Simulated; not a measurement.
Consider SnSeS monolayer, Janus.

The cell holds 3 atoms: 1 Sn, 1 S and 1 Se. Its edges and angles: a = 3.724 Å, b = 3.724 Å, c = 30.000 Å, α = 90.0°, β = 90.0°, γ = 120.0°. It derives from SnSeS. Vacuum lies along c.

```xyz
3
Lattice="3.7243 0.0000 0.0000 -1.8622 3.2254 0.0000 0.0000 0.0000 30.0000" Properties=species:S:1:pos:R:3
Sn    0.0000    0.0000   10.0178
S     0.0000    2.1502   11.4712
Se    1.8622    1.0751    8.4109
```

Method: DFT PBEsol, scalar-relativistic, plane waves, PAW; PAW set soft_1. Settings: cutoff 420 eV, 12×12×1 k-mesh, 6×6×1 q-mesh, fixed occupations, PAW set soft 1. Values taken over the cell's volume include its vacuum. In a sheet or slab the interpolated bending branch near Γ is rough, since the rotational sum rule isn't imposed. The program warns that the interpolation holds no quadrupole term, so branches close to Γ can be off in this crystal. Spin-orbit coupling is left out, which can matter for the heavy elements here. The PAW files were made for PBE and serve the other functionals too. The starting cell was built on a prototype and not taken from a measurement.

Phonopy on the run's constants, 17x17x1 mesh, Gaussian sigma 2.6 cm-1. Interpolated from a 6×6×1 q mesh.

Predict the partial phonon density of states against wavenumber.

The top quarter of the spectrum is 83 % motion of S, the lightest element. The most distinct maxima of the partial phonon density of states (S) lie at 135, 194, 254 and 279 cm⁻¹, the highest at 254 cm⁻¹.

The partial phonon density of states has structure finer than the step of the table below, so its rows give means over 10 cm⁻¹, whole bins alone (the curve runs from -14.2 to 345 cm⁻¹). Peaks (cm⁻¹: height): S 134.8: 0.0109, 193.5: 0.0386, 254.4: 0.0743, 279.3: 0.0423; Se 60.3: 0.0164, 134.8: 0.0518, 173.2: 0.0515, 193.5: 0.0208, 207.0: 0.0224; Sn 60.3: 0.0394, 100.9: 0.0156, 132.5: 0.0306, 173.2: 0.0225, 193.5: 0.0189, 254.4: 0.00858, 279.3: 0.0100.

The partial phonon density of states by wavenumber; means over each step; values in 1/cm⁻¹/cell:

```tsv
wavenumber (cm⁻¹)	S	Se	Sn
0	5.1e-4	0.00126	0.00185
10	7.0e-4	0.00174	0.00254
20	0.00117	0.00299	0.00451
30	0.00188	0.00499	0.00792
40	0.00197	0.00563	0.00979
50	0.00273	0.00848	0.0163
60	0.00382	0.0138	0.0316
70	0.00170	0.00753	0.0131
80	0.00128	0.00827	0.0140
90	0.00111	0.00693	0.0124
100	9.5e-4	0.00713	0.0126
110	9.4e-4	0.00883	0.0117
120	0.00132	0.0101	0.00925
130	0.00676	0.0333	0.0232
140	0.00603	0.0325	0.0150
150	0.00307	0.0174	0.00700
160	0.00161	0.00785	0.00268
170	0.00445	0.0372	0.0156
180	0.00367	0.0195	0.0101
190	0.0248	0.0156	0.0149
200	0.0245	0.0149	0.0137
210	0.0164	0.0196	0.0135
220	0.0145	0.00802	0.00551
230	0.0111	0.00128	0.00204
240	0.00543	3.5e-4	8.1e-4
250	0.0530	0.00248	0.00569
260	0.0246	0.00103	0.00294
270	0.0117	2.3e-4	0.00221
280	0.0365	5.3e-4	0.00855
290	0.0169	1.3e-4	0.00415
300	0.00845	4.6e-5	0.00220
310	0.00392	5.2e-5	0.00123
320	0.00210	4.9e-5	8.2e-4
330	2.3e-4	4.5e-6	9.8e-5
```

The run (DFPT phonons, PBEsol, SnSeS, 3 atoms, k-mesh 12×12×1, cutoff 420 eV, q-mesh 6×6×1) took 11 min on 8 threads of Arm Neoverse V2, shared host.

[Logs are printed without paths, hosts, clocks, repeated set-up lines and the standing remarks that a program may print on its own settings, such as how far it seeks lower states.]

[Hosts, paths, dates, database ids (printed as entryN), source tags and the programs' standing remarks are cut or masked in the printed files.]
